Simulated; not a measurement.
WS2 (layered bulk) (P6_3/mmc), computed twice by G0W0.

The structure is hexagonal, space group P6_3/mmc (No. 194). Conventional cell: a = 3.115 Å, b = 3.115 Å, c = 11.777 Å, α = 90.00°, β = 90.00°, γ = 120.00°. Nearest to W lie 6 S at 2.39 Å. Nearest to S lie 3 W at 2.39 Å. Farther neighbours and most contacts between anions are not listed.

```xyz
6
Lattice="3.1150 0.0000 0.0000 -1.5575 2.6977 0.0000 0.0000 0.0000 11.7768" Properties=species:S:1:pos:R:3 pbc="T T T"
W     0.0000    1.7984    2.9442
S     1.5575    0.8992    4.5165
S     1.5575    0.8992    1.3719
W     1.5575    0.8992    8.8326
S     0.0000    1.7984   10.4048
S     0.0000    1.7984    7.2603
```

The structure was relaxed with PBEsol-D3(BJ). The runs that relaxed it are not among those shown. Spin-orbit coupling is left out unless a run names it.

The first (start PBEsol, 9×9×2 mesh, 412 empty bands, screening to 150 eV, PAW set soft_1 files; 1 × NVIDIA H100 80GB HBM3 (shared by 6 runs) with 3 threads of AMD EPYC 7R13 (Zen 3), shared host) gave, on its mesh: starting gap 0.79 eV, G0W0 gap 1.20 eV, RPA ε∞ (mean) 12.03, 99 s.

The second gave: starting gap 0.79 eV, G0W0 gap 1.10 eV, RPA ε∞ (mean) 12.39, 29 s.

**Question.** What was changed in the input? Choose among start, files, mesh, bands and cutoff, frequency model or another key.

Changed: empty bands from 412 to 104 and screening cutoff (eV) from 150.0 to 60. The starting gap stayed, which rules out the functional and points to the GW step. Other changes could give like numbers; this is the one that was made.

Limits: not at the basis limit; no spin-orbit coupling; coarse k mesh.

[Paths, hosts, dates, memory and timing lines, banners, echoed tables and standing remarks are left out of the program output.]

[Logs are printed without paths, hosts, clocks, repeated set-up lines and the standing remarks that a program may print on its own settings, such as how far it seeks lower states.]

[Runs of the session that timed out or met a known fault of the program may be left out.]

[Cells called generated may have been cut or substituted from an entry of the Crystallography Open Database or the Materials Project.]

[Hosts, paths, dates, database ids (printed as entryN), source tags and the programs' standing remarks are cut or masked in the printed files.]
